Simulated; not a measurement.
# Calculated records

```
! title: ScMn2Ni2Ge, from a guessed structure to a relaxed one
! method: DFT, PBEsol, plane-wave PAW, files of the set soft_1, scalar-relativistic, ferromagnetic start, cell and ions relaxed at zero pressure; PAW set soft_1 (and 1 further level or step)
! program: unnamed code
! settings of one run: cutoff 420 eV, 6×6×7 k-mesh, Fermi-Dirac occupations, smearing width 0.05 eV, collinear spin, PAW set soft 1, starting moments 0 1 1 4 4 0 μB
! cost: 2 runs, 2.6 min in all on 4 threads of Arm Neoverse V1, shared host (the runs of this entry)
! notes: The run is spin-polarised, with a total moment of 5.66 μB a cell (absolute 6.40). Bands cross the Fermi level, so it is a metal or semimetal at this level.
! space group, relaxed: Cmmm
! conventional cell: a = 4.865, b = 8.373, c = 4.008 Å; α = 90.0°, β = 90.0°, γ = 90.0°
! volume per atom: 13.61 Å³ (guess 13.93)
! total moment: 5.66 μB in the cell of 6 atoms
CELL_PARAMETERS angstrom
2.43246 -4.18650 0.00000
2.43246 4.18650 0.00000
0.00000 0.00000 4.00808
ATOMIC_POSITIONS crystal
Ge 0.50000 0.50000 0.50000
Ni 0.00000 0.50000 0.50000
Ni 0.50000 0.00000 0.50000
Mn 0.67064 0.32936 0.00000
Mn 0.32936 0.67064 0.00000
Sc 0.00000 0.00000 0.00000
```

[Logs are printed without paths, hosts, clocks, repeated set-up lines and the standing remarks that a program may print on its own settings, such as how far it seeks lower states.]

[Hosts, paths, dates, database ids (printed as entryN), source tags and the programs' standing remarks are cut or masked in the printed files.]
